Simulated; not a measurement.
# Ti2COS MXene bilayer (like faces together) in a perpendicular field

Wanted: the out-of-plane response of the Ti2COS MXene bilayer (like faces together). A positive field points along +c.

Method: plane-wave DFT, PBEsol-D3(BJ), built-in PAW, in the first sound run; inputs show where later runs differ.

Most raw output is cut from this account.

## (1) Set-up

The cell holds 10 atoms: 2 S, 4 Ti, 2 C and 2 O. Cell: a = 3.100 Å, b = 3.100 Å, c = 57.952 Å, α = 90.0°, β = 90.0°, γ = 120.0°. Regions: layer 1: Ti2COS MXene, 5 atoms (1 S, 2 Ti, 1 C and 1 O); layer 2: Ti2COS MXene, 5 atoms (1 S, 2 Ti, 1 C and 1 O). Vacuum lies along c.

## (2) Relaxing the slab

The starting cell is a guess, so the in-plane lattice and the atoms are relaxed first, with the slab cut off from its images along the normal.

Contents of input.yaml:

```yaml
crystal:
  lattice:
    - [3.10024, 0.0, 0.0]
    - [-1.55012, 2.6848865978, 0.0]
    - [0.0, 0.0, 57.9515522398]
  atoms:
    - { symbol: S, position: [0.3333333333, 0.6666666667, 0.3839413983] }
    - { symbol: Ti, position: [0.6666666667, 0.3333333333, 0.4138107259], spin: 1.0 }
    - { symbol: C, position: [0.0, 0.0, 0.4349192564] }
    - { symbol: Ti, position: [0.3333333333, 0.6666666667, 0.4560277869], spin: 1.0 }
    - { symbol: O, position: [0.6666666667, 0.3333333333, 0.4749790999] }
    - { symbol: S, position: [0.6666666667, 0.3333333333, 0.6160586017] }
    - { symbol: Ti, position: [0.0, 0.0, 0.5861892741], spin: 1.0 }
    - { symbol: C, position: [0.3333333333, 0.6666666667, 0.5650807436] }
    - { symbol: Ti, position: [0.6666666667, 0.3333333333, 0.5439722131], spin: 1.0 }
    - { symbol: O, position: [0.0, 0.0, 0.5250209001] }
  periodic: [true, true, false]
magnetization:
  spin_polarized: true
kpoints:
  mp_grid: { grid: [12, 12, 1] }
hamiltonian:
  xc: pbesol
  dispersion: d3bj
scf:
  occupations: { method: fermi_dirac, width: 0.05 }
  convergence: { dr2_threshold: 1.0e-09 }
relax:
  f_tol: 0.004
  max_steps: 90
  cell: {}
output:
  write_potential: true
  write_density: true
  volumetric_format: npy
```

Command:

```console
> dft run input.yaml --threads 4 --pin off --max-ram 6144MiB --backend cpu --events-out ev --progress --plain --runs-dir out
```

Elapsed: 3.8 min, on 4 threads of AMD EPYC 9R14 (Zen 4), shared host; peak memory 1.5 GiB.

Relaxation path:

```csv
step,energy less that of the first step (eV),largest force component (eV/Å),volume (Å³)
1,0.0000,3.4233,482.38
2,-1.1846,0.8713,468.04
3,-1.2916,0.2176,462.73
4,-1.3429,0.1077,465.07
5,-1.3178,0.4388,464.92
6,-1.3468,0.0748,465.96
7,-1.3501,0.0285,466.56
8,-1.3502,0.0036,466.47
9*,-1.3442,0.0032,466.47
10,-1.3444,0.0061,466.14
11,-1.3444,0.0024,466.16
12*,-1.3442,0.0024,466.16
```

Relaxation steps marked * repeat the geometry before them on a plane-wave basis chosen anew for their cell, so energy and pressure can jump there. Relaxation step 5 was tried and not accepted.

Forces are held to the 6 operations that the run works with; a distortion that breaks them can't arise in this run.

```csv
cell as run,before,after,change
a (Å),3.100,3.048,-1.7 %
b (Å),3.100,3.048,-1.7 %
```

The atoms that moved most (Å, along periodic axes as changes of fractional coordinates times the final cell, across vacuum about the mean position):

```csv
atom,dx,dy,dz,length
S6,0.000,0.000,-0.639,0.639
S1,0.000,0.000,0.635,0.635
Ti9,0.000,0.000,-0.546,0.546
Ti4,0.000,0.000,0.537,0.537
Ti7,0.000,0.000,-0.506,0.506
Ti2,0.000,0.000,0.502,0.502
C3,0.000,0.000,0.457,0.457
C8,0.000,0.000,-0.456,0.456
```

The relaxed structure:

```cif
data_structure
_symmetry_space_group_name_H-M 'P 1'
_symmetry_Int_Tables_number 1
_cell_length_a 3.0477
_cell_length_b 3.0477
_cell_length_c 57.9516
_cell_angle_alpha 90.000
_cell_angle_beta 90.000
_cell_angle_gamma 120.000
_cell_volume 466.16
loop_
_atom_site_label
_atom_site_type_symbol
_atom_site_fract_x
_atom_site_fract_y
_atom_site_fract_z
_atom_site_occupancy
S1 S 0.33333 0.66667 0.39490 1
Ti2 Ti 0.66667 0.33333 0.42248 1
C3 C 0.00000 0.00000 0.44281 1
Ti4 Ti 0.33333 0.66667 0.46529 1
O5 O 0.66667 0.33333 0.48047 1
S6 S 0.66667 0.33333 0.60504 1
Ti7 Ti 0.00000 0.00000 0.57746 1
C8 C 0.33333 0.66667 0.55721 1
Ti9 Ti 0.66667 0.33333 0.53454 1
O10 O 0.00000 0.00000 0.51980 1
```

This step gave:

* energy at zero smearing: -13294.1172 eV

The lattice constant a goes from 3.100 to 3.048 Å.

## (3) Atoms held, field 0, start network

A sawtooth potential applies the field, turning back in the middle of the vacuum. With the dipole correction the typed value is the field outside the slab. The induced dipole is small, so the SCF threshold is tight.

The cell differs from the one that the last finished run ended in (c 57.952 → 30.178 Å).

Contents of input.yaml:

```yaml
crystal:
  lattice:
    - [3.0476741066, 0.0, 0.0]
    - [-1.5238370533, 2.6393631987, 0.0]
    - [0.0, 0.0, 30.177554804]
  atoms:
    - { symbol: S, position: [0.3333333333, 0.6666666667, 0.2982348987] }
    - { symbol: Ti, position: [0.6666666667, 0.3333333333, 0.3511865128] }
    - { symbol: C, position: [0.0, 0.0, 0.3902223723] }
    - { symbol: Ti, position: [0.3333333333, 0.6666666667, 0.4334032565] }
    - { symbol: O, position: [0.6666666667, 0.3333333333, 0.4625546947] }
    - { symbol: S, position: [0.6666666667, 0.3333333333, 0.7017651013] }
    - { symbol: Ti, position: [0.0, 0.0, 0.6487983075] }
    - { symbol: C, position: [0.3333333333, 0.6666666667, 0.6099133496] }
    - { symbol: Ti, position: [0.6666666667, 0.3333333333, 0.5663918512] }
    - { symbol: O, position: [0.0, 0.0, 0.5380832184] }
kpoints:
  mp_grid: { grid: [18, 18, 1] }
  band_path:
    path: [[0, 0, 0], [0.5, 0, 0], [0.33333333, 0.33333333, 0], [0, 0, 0]]
    npoints: 16
hamiltonian:
  xc: pbesol
  dispersion: d3bj
scf:
  occupations: { method: fermi_dirac, width: 0.02585 }
  convergence: { dr2_threshold: 1.0e-10 }
efield:
  axis: 3
  dipole_correction: true
  ramp_position: 0.97
  ramp_width: 0.06
  amplitude: 0
output:
  dos: { projected: true, e_range: [-6, 5] }
  bader: true
  write_potential: true
  write_density: true
  volumetric_format: npy
  elf: true
```

Wall time 32 s (4 threads); peak memory 0.95 GiB.

This step gave:

```yaml
energy_at_zero_smearing: -13294.1206 eV
work_function_upper_face: 5.903 eV
dipole_along_the_normal: -6.53e-4 e·Å
```

Running mean over a fixed 2.7 Å (it still follows the layers) of the planar mean; the ramp of the sawtooth is left out. Electron's electrostatic potential energy less the Fermi level against z:

z (Å), electron's electrostatic potential energy less the Fermi level (eV) and a bar from the least value:
```
      3.5       5.89 ##############################
      4.0       5.89 ##############################
      4.5       5.89 ##############################
      5.0       5.89 ##############################
      5.5       5.88 ##############################
      6.0       5.86 ##############################
      6.5       5.73 ##############################
      7.0       5.11 #############################
      7.5       3.04 #########################
      8.0       0.36 ####################
      8.5      -1.90 ###############
      9.0      -4.40 ###########
      9.5      -7.28 #####
     10.0      -8.52 ###
     10.5      -8.65 ###
     11.0      -8.71 ##
     11.5      -9.16 ##
     12.0      -9.42 #
     12.5      -9.82 
     13.0      -9.56 #
     13.5      -7.67 ####
     14.0      -5.41 #########
     14.5      -2.82 ##############
     15.0      -1.69 ################
     15.5      -2.30 ###############
     16.0      -4.49 ##########
     16.5      -6.98 ######
     17.0      -9.01 ##
     17.5      -9.97 
     18.0      -9.52 #
     18.5      -9.25 #
     19.0      -8.81 ##
     19.5      -8.67 ##
     20.0      -8.57 ###
     20.5      -7.97 ####
     21.0      -5.45 #########
     21.5      -2.66 ##############
     22.0      -0.51 ##################
     22.5       2.11 #######################
     23.0       4.55 ###########################
     23.5       5.63 #############################
     24.0       5.85 ##############################
     24.5       5.89 ##############################
     25.0       5.90 ##############################
     25.5       5.90 ##############################
     26.0       5.90 ##############################
     26.5       5.90 ##############################
```

The density of states has structure finer than the step of the table below, so its rows give means over 0.2 eV, whole bins alone (the curve runs from -6 to 1.47 eV). Peaks (eV: height): -5.72: 17.4, -4.73: 23.5, -4.59: 17.4, -4.54: 16.6, -3.79: 16.0, -2.94: 15.2, -1.78: 17.4.

Density of states against energy, zero at the Fermi level; means over each step:

```csv
energy (eV),density of states (states/eV a cell)
-5.8,5.49
-5.6,3.07
-5.4,5.96
-5.2,7.79
-5.0,8.10
-4.8,11.9
-4.6,9.73
-4.4,6.52
-4.2,2.85
-4.0,8.63
-3.8,9.53
-3.6,2.83
-3.4,1.39
-3.2,5.33
-3.0,8.83
-2.8,11.2
-2.6,7.28
-2.4,7.24
-2.2,6.34
-2.0,6.44
-1.8,8.02
-1.6,4.19
-1.4,3.55
-1.2,3.84
-1.0,2.98
-0.8,3.20
-0.6,2.30
-0.4,1.31
-0.2,1.30
0.0,2.62
0.2,3.24
0.4,3.76
0.6,5.22
0.8,3.82
1.0,2.23
1.2,5.20
```

Projected DOS per atom over height of the atomic layer and energy from the Fermi level. Layers: S Ti C Ti O O Ti C Ti S from below.

Ten even steps from '_' (0.01 states/eV) to '@' (2.71 states/eV), each cell a mean:
```
__::__==____==__::__
______::____::__..__
__::__--____--__::__
__..__::____::__::__
__..__..________..__
..________________..
::..____________..--
--..____________..--
--....________....--
**..::________::..**
--::--........--::--
::--==........==--::
--==++::::::::++==--
------....__..::----
..________________..
--::--..----..--::--
--....__....__....--
::..::::##++....__::
--....--@@@@--::..--
......::**##--......
..__....::::..____..
______..====::______
```
Columns: height of the atomic layer (Å) from 9 to 21.2 (not evenly spaced); rows upwards: energy from the Fermi level (eV) from -5.96 to 1.42.

The electronic bands at the labelled points (eV, zero at the Fermi level):

```csv
point,band 37,band 38,band 39,band 40,band 41,band 42,band 43,band 44
Γ,0.57,0.57,0.59,0.59,0.97,0.97,1.02,1.02
halfway,-1.38,-1.32,-0.53,-0.52,0.11,0.16,1.46,1.49
M,-1.80,-1.78,-0.65,-0.63,-0.22,-0.13,1.57,1.64
halfway,-2.36,-2.32,-1.98,-1.96,0.72,0.78,1.67,1.70
K,-2.77,-2.71,-2.43,-2.42,1.22,1.26,1.44,1.48
halfway,-1.77,-1.70,-1.27,-1.25,0.74,0.78,1.14,1.15
Γ,0.57,0.57,0.59,0.59,0.97,0.97,1.02,1.02
```

Valence density in the ca plane at fractional y = 0.333, with atoms of Ti and O and S within 0.2 Å of it. It is the smooth field of the valence electrons, not physical close to the nuclei.

Ten steps, logarithmic in the rise over the least value, from '0' (0.00 × 1e0 e/Å³) to '9' (9.68 × 1e0 e/Å³), each cell a mean:
```
00000000000000000122333565332223454311123565
00000000000000000012225898522224687521126898
00000000000000000011226999622124798631127999
00000000000000000012225898522224687521125898
00000000000000000123333454333223454211123554
00000000000000000233433223333333322101233322
00000000000000001234443223344344321001234322
00000000000000000133433223333333322101233332
```
Columns run along c (16.0 Å, from fractional 0.06 to 0.59 of the cell), rows up along a (3.0 Å). Atoms in or near the plane, at fractional coordinates: Ti at (0.35, 0.67), O at (0.46, 0.67), Ti at (0.57, 0.67).

ELF in the ca plane at fractional y = 0.333, with atoms of Ti and O and S within 0.2 Å of it. It is the smooth field of the valence electrons, not physical close to the nuclei.

Values, 5 rows by 16 columns, each cell a mean:
```
0.00 0.00 0.00 0.00 0.06 0.33 0.34 0.45 0.29 0.22 0.59 0.62 0.09 0.32 0.35 0.32
0.00 0.00 0.00 0.00 0.01 0.09 0.19 0.35 0.28 0.18 0.62 0.71 0.08 0.39 0.36 0.15
0.00 0.00 0.00 0.00 0.07 0.33 0.34 0.45 0.29 0.21 0.59 0.62 0.09 0.32 0.36 0.33
0.00 0.00 0.00 0.02 0.28 0.71 0.66 0.22 0.59 0.32 0.17 0.16 0.32 0.40 0.32 0.54
0.00 0.00 0.00 0.02 0.28 0.73 0.68 0.22 0.60 0.32 0.15 0.14 0.33 0.41 0.32 0.55
```
Columns run along c (16.0 Å, from fractional 0.11 to 0.64 of the cell), rows up along a (3.0 Å). Atoms in or near the plane, at fractional coordinates: Ti at (0.35, 0.67), O at (0.46, 0.67), Ti at (0.57, 0.67).

Electrostatic potential energy in the ca plane at fractional y = 0.333, with atoms of Ti and O and S within 0.2 Å of it. With pseudopotentials it is smooth inside the atoms' cores, unlike the true potential.

Values in eV, 5 rows by 16 columns, each cell a mean:
```
  9   9   9   9   9   9   7   3 -20 -15   3  -3 -10   7  -6 -26
  9   9   9   9   9   9   8   3 -31 -25   3 -10 -30   6 -14 -35
  9   9   9   9   9   9   7   2 -20 -15   3  -3 -11   7  -6 -26
  9   9   9   9   9   9   4  -3   0   1  -1  -9   3   7   3  -1
  9   9   9   9   9   9   4  -3   1   1  -1  -8   3   7   3   0
```
Columns run along c (16.0 Å, from fractional 0.06 to 0.59 of the cell; values clipped at the 3rd and 97th percentile), rows up along a (3.0 Å). Atoms in or near the plane, at fractional coordinates: Ti at (0.35, 0.67), O at (0.46, 0.67), Ti at (0.57, 0.67).

The work function of the upper face is 5.90 eV.

## (4) Single point, field 0.1 V/Å

Changes to input.yaml since step 3:

```diff
@@ -30,8 +30,6 @@
   dipole_correction: true
-  ramp_position: 0.97
-  ramp_width: 0.06
-  amplitude: 0
+  ramp_position: 0.9586
+  ramp_width: 0.0828
+  amplitude: 0.1
 output:
-  dos: { projected: true, e_range: [-6, 5] }
-  bader: true
   write_potential: true
@@ -39,2 +37 @@
   volumetric_format: npy
-  elf: true
```

Run time: 16 s. Hardware: 4 threads; peak memory 0.93 GiB.

The dipole is 0.0623 e·Å.

## (5) Single point, field -0.1 V/Å

Changes to input.yaml since step 4:

```diff
@@ -32,3 +32,3 @@
   ramp_width: 0.0828
-  amplitude: 0.1
+  amplitude: -0.1
 output:
```

Run time: 16 s. Hardware: 4 threads; peak memory 0.93 GiB; 60 s of CPU time.

The dipole is -0.0636 e·Å.

## (6) Single point, field 0.5 V/Å

Changes to input.yaml since step 5:

```diff
@@ -30,5 +30,5 @@
   dipole_correction: true
-  ramp_position: 0.9586
-  ramp_width: 0.0828
-  amplitude: -0.1
+  ramp_position: 0.9045
+  ramp_width: 0.1911
+  amplitude: 0.5
 output:
```

It took 16 s on 4 threads; peak memory 0.93 GiB; 64 s of CPU time.

The dipole is 0.314 e·Å.

## (7) Single point, field -0.3 V/Å

Changes to input.yaml since step 6:

```diff
@@ -30,6 +30,8 @@
   dipole_correction: true
-  ramp_position: 0.9045
-  ramp_width: 0.1911
-  amplitude: 0.5
+  ramp_position: 0.9562
+  ramp_width: 0.0876
+  amplitude: -0.3
 output:
+  dos: { projected: true, e_range: [-6, 5] }
+  bader: true
   write_potential: true
@@ -37 +39,2 @@
   volumetric_format: npy
+  elf: true
```

Run time: 35 s. Hardware: 4 threads; peak memory 0.96 GiB; 2.3 min of CPU time.

The dipole is -0.190 e·Å.

## (8) Response, atoms held

This step: plane-wave DFT, PBEsol-D3(BJ), built-in PAW; response to a field along the normal, atoms held.

The dipoles give the slope, and the difference of two potentials shows where the field is screened.

This step gave:

```
equivalent conductor thickness p/(ε₀AE) : 14.17 Å
distance between the outer atoms        : 12.18 Å
```

Table of dipole of the cell by applied field:

```csv
applied field (V/Å),dipole of the cell (e·Å)
-0.300,-0.190
-0.100,-0.0636
0.000,-6.5e-4
0.100,0.0623
0.500,0.314
```

[end of part 1 of 2]

[Logs are printed without paths, hosts, clocks, repeated set-up lines and the standing remarks that a program may print on its own settings, such as how far it seeks lower states.]

[Hosts, paths, dates, database ids (printed as entryN), source tags and the programs' standing remarks are cut or masked in the printed files.]

[Maps of the electrostatic potential energy from the program leave out the sawtooth potential of an applied field or a dipole correction, so their vacuum need not be flat; planar profiles and work functions include it.]

[The density of states shown here was stored with 400 of the rows of the run's finer table, so its peaks can read low, often by over a quarter, or be missed, and its means over a window can be off by a tenth or more.]
